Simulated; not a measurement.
# Na on Ru(0001): change of the work function, part 3 of 6

How does Na on the hcp site change the work function of Ru(0001) as the layer fills?

Plane-wave DFT, PBE, built-in PAW (the session's first sound run).

So far, work function, upper face (eV): step 2 (the clean slab) 5.03; step 3 (37 atoms, coverage 0.111 ML, cell 3x3) 2.87.

**4. Adsorbate added, k-mesh 7×7×1, coverage 0.25 ML**

System of this step: Na/Ru(0001). The cell holds 17 atoms: 16 Ru and 1 Na. Its edges and angles: a = 5.400 Å, b = 5.400 Å, c = 27.259 Å, α = 90.0°, β = 90.0°, γ = 60.0°. Vacuum lies along c.

Another coverage, to see how the dipoles act on each other as their distance changes.

Input file input.yaml:

```yaml
crystal:
  lattice:
    - [5.4, 0.0, 0.0]
    - [2.7, 4.6765371804, 0.0]
    - [0.0, 0.0, 27.2585486559]
  atoms:
    - { symbol: Ru, position: [0.3333333333, 0.3333333333, 0.3301716505] }
    - { symbol: Ru, position: [0.0, 0.0, 0.4086204347] }
    - { symbol: Ru, position: [0.3333333333, 0.3333333333, 0.4878333117] }
    - { symbol: Ru, position: [0.0, 0.0, 0.5641239072] }
    - { symbol: Ru, position: [0.3333333333, 0.8333333333, 0.3301716505] }
    - { symbol: Ru, position: [0.0, 0.5, 0.4086204347] }
    - { symbol: Ru, position: [0.3333333333, 0.8333333333, 0.4878333117] }
    - { symbol: Ru, position: [0.0, 0.5, 0.5641239072] }
    - { symbol: Ru, position: [0.8333333333, 0.3333333333, 0.3301716505] }
    - { symbol: Ru, position: [0.5, 0.0, 0.4086204347] }
    - { symbol: Ru, position: [0.8333333333, 0.3333333333, 0.4878333117] }
    - { symbol: Ru, position: [0.5, 0.0, 0.5641239072] }
    - { symbol: Ru, position: [0.8333333333, 0.8333333333, 0.3301716505] }
    - { symbol: Ru, position: [0.5, 0.5, 0.4086204347] }
    - { symbol: Ru, position: [0.8333333333, 0.8333333333, 0.4878333117] }
    - { symbol: Ru, position: [0.5, 0.5, 0.5641239072] }
    - { symbol: Na, position: [0.3333333333, 0.3333333333, 0.6698283495] }
kpoints:
  mp_grid: { grid: [7, 7, 1] }
hamiltonian:
  xc: pbe
scf:
  occupations: { method: fermi_dirac, width: 0.1 }
  convergence: { dr2_threshold: 1.0e-08 }
efield:
  axis: 3
  dipole_correction: true
  ramp_position: 0.97
  ramp_width: 0.06
relax:
  f_tol: 0.02
  max_steps: 60
  constraints: [{ sites: [0, 1, 4, 5, 8, 9, 12, 13] }]
output:
  bader: true
  dos: { projected: true, e_range: [-8, 4] }
  write_potential: true
  write_density: true
  volumetric_format: npy
  elf: true
```

Started as:

```
$ dft run input.yaml --threads 8 --pin off --max-ram 12288MiB --backend cpu --events-out ev --progress --plain --runs-dir out
```

Numbers of over 12 decimals in the logs are rounded to 6 here.

The log of the run:

```text
[...]
Crystal: 17 atoms, lattice volume = 688.368 Å³
Basis set: ecut = 420 eV, 13357 PW (Γ), exchange–correlation on 80×80×384 points (8 copies of the dense FFT grid, shifted against one another)
Bands: 159, of which v1, the nominal top of the filled ones, is band 133 counted from 1 (132 counted from 0)
Symmetry: 6 space group operations
[...]
k-points: 8 of 49 (time reversal used)
[...]
SCF iter   1: F=—  HF=-95538.098483 eV  |F-HF|=—  |Δ(HF+E_count)|=         —  Δρ=7.24e-3  dr2=1.05e0  ethr=1.77e-3  p=0.414 e·Å  D=1.09e-1 V/Å  ΔV_dip=-2.97 eV  dr2_dipole=2.06e-3  V_vac-E_F(+/−)=1.78/4.75 eV  ⟨swp⟩=7.4  Hψ=5029  notcnv=0
[...]
SCF iter  11: F=-95538.080687 eV  HF=-95538.080687 eV  |F-HF|=6.98e-10  |Δ(HF+E_count)|=   1.06e-8  Δρ=5.19e-7  dr2=4.05e-9  ethr=3.77e-12  p=0.455 e·Å  D=1.20e-1 V/Å  ΔV_dip=-3.26 eV  dr2_dipole=2.25e-10  V_vac-E_F(+/−)=1.80/5.06 eV  ⟨swp⟩=10.8  Hψ=9152  notcnv=0
SCF 1 converged in 11 iterations: F = -95538.080687 eV  dr2 = 4.05e-9
[...]
relax step   1: F+E_penalty+E_count = -95538.08068722 eV  Δ(F+E_penalty+E_count) = +0.000e0 eV  max|allowed force component| = 6.298e-1 eV/Å  Δτ_max = 0.0000 Å  (11 SCF iters, accepted)
[...]
SCF iter   9: F=-95538.147158 eV  HF=-95538.147158 eV  |F-HF|=5.52e-9  |Δ(HF+E_count)|=   2.84e-8  Δρ=2.44e-7  dr2=7.82e-10  ethr=3.77e-12  p=0.463 e·Å  D=1.22e-1 V/Å  ΔV_dip=-3.32 eV  dr2_dipole=1.21e-11  V_vac-E_F(+/−)=1.74/5.06 eV  ⟨swp⟩=9.2  Hψ=8289  notcnv=0
SCF 2 converged in 9 iterations: F = -95538.147158 eV  dr2 = 7.82e-10
relax step   2: F+E_penalty+E_count = -95538.14715752 eV  Δ(F+E_penalty+E_count) = -6.647e-2 eV  max|allowed force component| = 4.909e-1 eV/Å  Δτ_max = 0.1104 Å  (9 SCF iters, accepted)
SCF iter   1: F=—  HF=-95538.211630 eV  |F-HF|=—  |Δ(HF+E_count)|=         —  Δρ=2.62e-3  dr2=4.39e-1  ethr=1.42e-3  p=0.463 e·Å  D=1.22e-1 V/Å  ΔV_dip=-3.32 eV  dr2_dipole=1.13e-1  V_vac-E_F(+/−)=1.76/5.07 eV  ⟨swp⟩=4.2  Hψ=2354  notcnv=0
[...]
SCF iter   9: F=-95538.205015 eV  HF=-95538.205015 eV  |F-HF|=1.32e-8  |Δ(HF+E_count)|=   1.19e-7  Δρ=5.18e-7  dr2=4.39e-9  ethr=3.77e-12  p=0.460 e·Å  D=1.21e-1 V/Å  ΔV_dip=-3.30 eV  dr2_dipole=9.29e-10  V_vac-E_F(+/−)=1.76/5.06 eV  ⟨swp⟩=10.9  Hψ=9236  notcnv=0
SCF 3 converged in 9 iterations: F = -95538.205015 eV  dr2 = 4.39e-9
relax step   3: F+E_penalty+E_count = -95538.20501479 eV  Δ(F+E_penalty+E_count) = -5.786e-2 eV  max|allowed force component| = 9.564e-2 eV/Å  Δτ_max = 0.1954 Å  (9 SCF iters, accepted)
SCF iter   1: F=—  HF=-95538.206428 eV  |F-HF|=—  |Δ(HF+E_count)|=         —  Δρ=6.20e-4  dr2=5.92e-3  ethr=5.37e-5  p=0.460 e·Å  D=1.21e-1 V/Å  ΔV_dip=-3.30 eV  dr2_dipole=8.55e-4  V_vac-E_F(+/−)=1.76/5.06 eV  ⟨swp⟩=2.9  Hψ=2037  notcnv=0
[...]
SCF iter   8: F=-95538.207202 eV  HF=-95538.207202 eV  |F-HF|=1.16e-8  |Δ(HF+E_count)|=   3.58e-8  Δρ=4.05e-7  dr2=1.34e-9  ethr=3.77e-12  p=0.459 e·Å  D=1.21e-1 V/Å  ΔV_dip=-3.29 eV  dr2_dipole=6.75e-11  V_vac-E_F(+/−)=1.77/5.06 eV  ⟨swp⟩=10.9  Hψ=9217  notcnv=0
SCF 4 converged in 8 iterations: F = -95538.207202 eV  dr2 = 1.34e-9
relax step   4: F+E_penalty+E_count = -95538.20720205 eV  Δ(F+E_penalty+E_count) = -2.187e-3 eV  max|allowed force component| = 1.715e-2 eV/Å  Δτ_max = 0.0261 Å  (8 SCF iters, accepted)
[...]
SCF converged after 8 iterations
Free energy (F): -95538.207202 eV
[...]
Internal energy: -95537.566287 eV  (E = F + TS)
E sigma→0 (E₀):  -95537.886745 eV
Entropy (-TS):   -0.640915 eV (-37.701 meV/atom)
Fermi energy:    5.382078 eV
Dipole field:    D = 0.120572 V/Å  (p = 0.458678 e·Å, saw-weighted, corrected)
Work function:   Φ+ = 1.7743 eV   Φ− = 5.0609 eV
[...]
--- Forces (eV/Å), atoms counted from 1 ---
  atom   1  Ru     0.00000000     0.00000000     0.49850261
  atom   2  Ru    -0.00000000    -0.00000000    -0.46848730
  atom   3  Ru     0.00000000     0.00000000    -0.01666067
  atom   4  Ru    -0.00000000     0.00000000     0.00498618
  atom   5  Ru    -0.00362025     0.00209015     0.46497708
  atom   6  Ru     0.01525733    -0.00880882    -0.47935540
  atom   7  Ru    -0.01485481     0.00857643     0.00146753
  atom   8  Ru    -0.00460914     0.00266109     0.00746507
  atom   9  Ru     0.00000000    -0.00418030     0.46497708
  atom  10  Ru    -0.00000000     0.01761764    -0.47935540
  atom  11  Ru     0.00000000    -0.01715286     0.00146753
  atom  12  Ru     0.00000000    -0.00532218     0.00746507
  atom  13  Ru     0.00362025     0.00209015     0.46497708
  atom  14  Ru    -0.01525733    -0.00880882    -0.47935540
  atom  15  Ru     0.01485481     0.00857643     0.00146753
  atom  16  Ru     0.00460914     0.00266109     0.00746507
  atom  17  Na    -0.00000000     0.00000000    -0.00201809
  max |Σ_I F_I| component: 1.44e-5 eV/Å
--- Band table (eV; the first three rows and the last of 8) ---
  k-point 0: bands = [... 129 lower, 5.5468, 5.9377, 6.3471, 6.3471, 6.3810, 6.3810, 6.4161, 6.5205, ... 22 higher]
  k-point 1: bands = [... 129 lower, 5.5072, 5.6459, 6.1118, 6.1177, 6.1484, 6.2112, 6.2991, 6.3354, ... 22 higher]
  k-point 2: bands = [... 129 lower, 5.2468, 5.2744, 5.4135, 5.4239, 5.8324, 5.8544, 5.8582, 5.9077, ... 22 higher]
  k-point 7: bands = [... 129 lower, 4.8374, 4.9595, 4.9955, 5.0490, 5.1847, 5.2133, 5.6074, 5.8217, ... 22 higher]
--- Relaxed structure (4 steps of the walk, 4 accepted, 0 SCFs on fresh bases) ---
  F+E_penalty+E_count = -95538.20720205 eV   max|allowed force component| = 1.715e-2 eV/Å
  atoms:
    - { symbol: Ru, position: [0.333333, 0.333333, 0.330172] }
    - { symbol: Ru, position: [1.6326809185093863e-17, 1.632680918509386e-17, 0.408620] }
    - { symbol: Ru, position: [0.333333, 0.333333, 0.488067] }
    - { symbol: Ru, position: [1.6566102891659708e-17, 1.6521033079998025e-17, 0.565024] }
    - { symbol: Ru, position: [0.333333, 0.833333, 0.330172] }
    - { symbol: Ru, position: [5.551115123125783e-17, 0.5, 0.408620] }
    - { symbol: Ru, position: [0.332740, 0.833630, 0.487617] }
    - { symbol: Ru, position: [-0.00379712, 0.501899, 0.564147] }
    - { symbol: Ru, position: [0.833333, 0.333333, 0.330172] }
    - { symbol: Ru, position: [0.500000, 1.632680918509386e-17, 0.408620] }
    - { symbol: Ru, position: [0.833630, 0.332740, 0.487617] }
    - { symbol: Ru, position: [0.501899, -0.00379712, 0.564147] }
    - { symbol: Ru, position: [0.833333, 0.833333, 0.330172] }
    - { symbol: Ru, position: [0.500000, 0.5, 0.408620] }
    - { symbol: Ru, position: [0.833630, 0.833630, 0.487617] }
    - { symbol: Ru, position: [0.501899, 0.501899, 0.564147] }
    - { symbol: Na, position: [0.333333, 0.333333, 0.657655] }
--- Bader charges: 17 sites ---
  site symbol  charge [e]  shift [e]
     0     Ru     -0.0532     0.0000
     1     Ru      0.0493     0.0000
     2     Ru      0.0467     0.0000
     3     Ru     -0.1586     0.0000
     4     Ru     -0.0525     0.0000
     5     Ru      0.0491     0.0000
     6     Ru      0.0494     0.0000
     7     Ru     -0.2394     0.0000
     8     Ru     -0.0525     0.0000
     9     Ru      0.0491     0.0000
    10     Ru      0.0494     0.0000
    11     Ru     -0.2393     0.0000
    12     Ru     -0.0525     0.0000
    13     Ru      0.0491     0.0000
    14     Ru      0.0493     0.0000
    15     Ru     -0.2394     0.0000
    16     Na      0.6961     0.0000
  estimated error of the sums over rays = 6.6e-4 e
```

It took 39 s on 8 threads of Intel Xeon 6975P-C (Granite Rapids), shared host; peak memory 4.3 GiB.

The steps of the relaxation:

```
step  energy less that of the first step (eV)  largest force component (eV/Å)
   1                                   0.0000                          0.6298
   2                                  -0.0665                          0.4909
   3                                  -0.1243                          0.0956
   4                                  -0.1265                          0.0172
```

Forces are held to the 6 operations that the run works with; a distortion that breaks them can't arise in this run.

The atoms that moved most (Å):

```
atom      dx      dy      dz  length
Na17   0.000   0.000  -0.332   0.332
 Ru4   0.000   0.000   0.025   0.025
Ru16   0.015   0.009   0.001   0.018
Ru12   0.000  -0.018   0.001   0.018
 Ru8  -0.015   0.009   0.001   0.018
Ru15   0.002   0.001  -0.006   0.007
Ru11   0.000  -0.003  -0.006   0.007
 Ru7  -0.002   0.001  -0.006   0.007
```

Numbers from this step:

```yaml
energy_at_zero_smearing: -95537.8867 eV
work_function_upper_face: 1.774 eV
work_function_lower_face: 5.061 eV
dipole_along_the_normal: 0.4587 e·Å
step_between_the_vacuum_levels: -3.287 eV
```

Running mean over 2.138 Å of the planar mean; the ramp of the sawtooth is left out. Electron's electrostatic potential energy less the Fermi level against z:

```
z (Å)  electron's electrostatic potential energy less the Fermi level (eV)
    4                                                                 5.06
    5                                                                 5.05
    6                                                                 4.97
    7                                                                 3.93
    8                                                                -6.28
    9                                                                -14.3
   10                                                                -14.7
   11                                                                -14.8
   12                                                                -14.6
   13                                                                -14.8
   14                                                                -15.3
   15                                                                -14.8
   16                                                                -11.5
   17                                                               -0.238
   18                                                                0.731
   19                                                                0.899
   20                                                                 1.63
   21                                                                 1.74
   22                                                                 1.77
   23                                                                 1.77
   24                                                                 1.77
```

The density of states has structure finer than the step of the table below, so its rows give means over 0.5 eV, whole bins alone (the curve runs from -8 to 1.98 eV). Peaks (eV: height): -5.32: 38.4, -4.12: 61.0, -2.89: 43.5, -2.20: 39.9, -1.95: 41.2, 0.96: 50.6, 1.47: 38.3.

The density of states by energy, zero at the Fermi level; means over each step:

```
energy (eV)  density of states (states/eV a cell)
       -7.5                                 0.378
       -7.0                                 0.902
       -6.5                                  1.16
       -6.0                                  9.19
       -5.5                                  20.4
       -5.0                                  17.9
       -4.5                                  22.1
       -4.0                                  20.8
       -3.5                                  15.2
       -3.0                                  21.1
       -2.5                                  23.8
       -2.0                                  31.9
       -1.5                                  26.7
       -1.0                                  16.8
       -0.5                                  18.4
        0.0                                  18.6
        0.5                                  19.5
        1.0                                  27.0
        1.5                                  25.8
```

Projected DOS per atom over height of the atomic layer and energy from the Fermi level. Layers: Ru4 Ru4 Ru4 Ru4 Na from below.

Values in states/eV, 22 rows by 5 columns, each cell a mean:
```
0.76 0.86 0.90 0.86 0.36
1.41 1.98 2.05 1.37 0.75
1.59 1.37 1.31 1.47 0.72
1.36 1.06 1.00 1.36 0.36
1.52 0.89 0.85 1.33 0.15
1.49 0.87 0.85 1.33 0.20
1.30 0.71 0.71 1.09 0.34
1.84 1.42 1.33 1.78 0.20
2.34 1.51 1.54 2.32 0.23
1.69 1.23 1.30 1.92 0.08
1.61 1.67 1.60 1.77 0.09
0.94 1.04 1.04 0.94 0.03
1.06 1.06 1.03 1.02 0.01
1.21 1.53 1.40 1.22 0.01
1.41 1.30 1.20 1.35 0.01
0.84 1.44 1.51 0.99 0.01
0.57 1.79 1.93 0.74 0.01
0.22 0.93 1.09 0.32 0.00
0.03 0.13 0.14 0.04 0.00
0.02 0.09 0.10 0.03 0.00
0.02 0.07 0.07 0.02 0.00
0.00 0.00 0.00 0.00 0.00
```
Columns: height of the atomic layer (Å) from 9 to 17.9 (not evenly spaced); rows upwards: energy from the Fermi level (eV) from -7.96 to 1.95.

Electrostatic potential energy in the ca plane at fractional y = 0.333, with atoms of Ru and Na within 0.2 Å of it. With pseudopotentials it is smooth inside the atoms' cores, unlike the true potential.

Ten even steps from '0' (-83 eV) to '9' (9 eV), each cell a mean:
```
42479998999742489998999999999999999999999999
00058999998400159999999999999999999999999999
00058999998400059999999999999999999999999999
32379998999632479999999999999999999999999999
87899977899987899877899999999999999999999999
99999866789999999866799999999999999999999999
88899877799988899877899999999999999999999999
42479988999743479999999987689999999999999999
00058999998400059999999973158999999999999999
00058999998400059999999972158999999999999999
32379998999632479999999986689999999999999999
87899977899987899877899999999999999999999999
99999866789999999866799999999999999999999999
88899877799988899877899999999999999999999999
```
Columns run along c (16.0 Å, from fractional 0.32 to 0.90 of the cell; values clipped at the 3rd and 97th percentile), rows up along a (5.4 Å). Atoms in or near the plane, at fractional coordinates: Ru at (0.33, 0.33), Ru at (0.49, 0.33), Ru at (0.33, 0.83), Ru at (0.49, 0.83), Na at (0.66, 0.33).

Valence density in the ca plane at fractional y = 0.333, with atoms of Ru and Na within 0.2 Å of it. It is the smooth field of the valence electrons, not physical close to the nuclei.

Values in units of 1e0 e/Å³, 8 rows by 16 columns, each cell a mean:
```
 5.6  1.1  0.4  0.4  4.4  2.7  0.4  0.3  0.1  0.0  0.0  0.0  0.0  0.0  0.0  0.0
 7.8  1.6  0.3  0.4  6.2  3.9  0.4  0.3  0.1  0.0  0.0  0.0  0.0  0.0  0.0  0.0
 1.5  0.5  0.9  0.5  1.2  0.8  0.7  0.6  0.1  0.0  0.0  0.0  0.0  0.0  0.0  0.0
 0.6  0.4  1.2  0.5  0.5  0.4  0.9  0.8  0.1  0.1  0.0  0.0  0.0  0.0  0.0  0.0
 5.5  1.1  0.4  0.4  4.3  2.8  0.4  0.3  0.2  5.2  0.2  0.0  0.0  0.0  0.0  0.0
 7.8  1.6  0.3  0.4  6.1  4.0  0.3  0.3  0.4 10.0  0.4  0.0  0.0  0.0  0.0  0.0
 1.5  0.5  0.9  0.5  1.2  0.8  0.7  0.6  0.1  0.4  0.0  0.0  0.0  0.0  0.0  0.0
 0.6  0.4  1.2  0.5  0.5  0.4  0.9  0.8  0.1  0.0  0.0  0.0  0.0  0.0  0.0  0.0
```
Columns run along c (16.0 Å, from fractional 0.32 to 0.90 of the cell), rows up along a (5.4 Å). Atoms in or near the plane, at fractional coordinates: Ru at (0.33, 0.33), Ru at (0.49, 0.33), Ru at (0.33, 0.83), Ru at (0.49, 0.83), Na at (0.66, 0.33).

ELF in the ca plane at fractional y = 0.333, with atoms of Ru and Na within 0.2 Å of it. It is the smooth field of the valence electrons, not physical close to the nuclei.

Values, 8 rows by 16 columns, each cell a mean:
```
0.59 0.36 0.26 0.28 0.53 0.44 0.27 0.29 0.29 0.22 0.12 0.05 0.01 0.00 0.00 0.00
0.55 0.39 0.28 0.28 0.52 0.48 0.29 0.32 0.30 0.21 0.11 0.04 0.01 0.00 0.00 0.00
0.39 0.28 0.31 0.27 0.35 0.31 0.29 0.28 0.26 0.18 0.11 0.08 0.02 0.00 0.00 0.00
0.30 0.25 0.37 0.26 0.29 0.28 0.31 0.30 0.19 0.08 0.03 0.10 0.05 0.01 0.00 0.00
0.58 0.36 0.26 0.27 0.52 0.44 0.27 0.31 0.19 0.50 0.17 0.08 0.08 0.01 0.00 0.00
0.54 0.39 0.28 0.28 0.52 0.48 0.29 0.35 0.23 0.47 0.24 0.08 0.09 0.01 0.00 0.00
0.39 0.28 0.31 0.27 0.35 0.31 0.28 0.28 0.17 0.23 0.05 0.10 0.06 0.01 0.00 0.00
0.29 0.25 0.37 0.26 0.28 0.28 0.32 0.31 0.25 0.11 0.08 0.09 0.03 0.01 0.00 0.00
```
Columns run along c (16.0 Å, from fractional 0.32 to 0.90 of the cell), rows up along a (5.4 Å). Atoms in or near the plane, at fractional coordinates: Ru at (0.33, 0.33), Ru at (0.49, 0.33), Ru at (0.33, 0.83), Ru at (0.49, 0.83), Na at (0.66, 0.33).

The relaxation took 4 steps and lowered the energy by 0.13 eV; the largest force on the free atoms ends at 0.017 eV/Å.

By hand: a sheet of dipoles makes a step −p/(ε₀A) in the electron's potential. With e/ε₀ = 180.95 V·Å, p = 0.4587 e·Å and A = 25.25 Å², that is −180.95 × (0.4587) / 25.25 = -3.287 eV, and the two vacuum levels of the run differ by -3.287 eV.

The covered face has 1.77 eV, -3.26 eV against the clean one; the bare back face has moved by -0.00 eV, a measure of how thin the slab is.

**5. Work function against coverage**

This step: plane-wave DFT, PBE, built-in PAW; work function against coverage.

The runs are now put side by side.

Numbers from this step:

```
work function of the clean face     : 5.030 eV
largest change of the work function : -3.255 eV
```

Work function of the covered face against coverage:

```
coverage (adsorbates/nm²)  work function of the covered face (eV)
                     0.00                                    5.03
                     1.76                                    2.87
                     3.96                                    1.77
```

The dipole per adsorbate comes from the change of the cell's dipole. Coverage, by row:

```
coverage (1/nm²)  coverage (ML)  work function (eV)  change (eV)  dipole per adsorbate, positive end outwards (debye)  mean height of the added atoms over the highest substrate atom (Å)
            1.76         0.1111                2.87        -2.16                                                3.274                                                               2.595
            3.96           0.25               1.774       -3.255                                                2.182                                                               2.525
```

[end of part 3 of 6]

[Logs are printed without paths, hosts, clocks, repeated set-up lines and the standing remarks that a program may print on its own settings, such as how far it seeks lower states.]

[Hosts, paths, dates, database ids (printed as entryN), source tags and the programs' standing remarks are cut or masked in the printed files.]

[Maps of the electrostatic potential energy from the program leave out the sawtooth potential of an applied field or a dipole correction, so their vacuum need not be flat; planar profiles and work functions include it.]

[The density of states shown here was stored with 400 of the rows of the run's finer table, so its peaks can read low, often by over a quarter, or be missed, and its means over a window can be off by a tenth or more.]
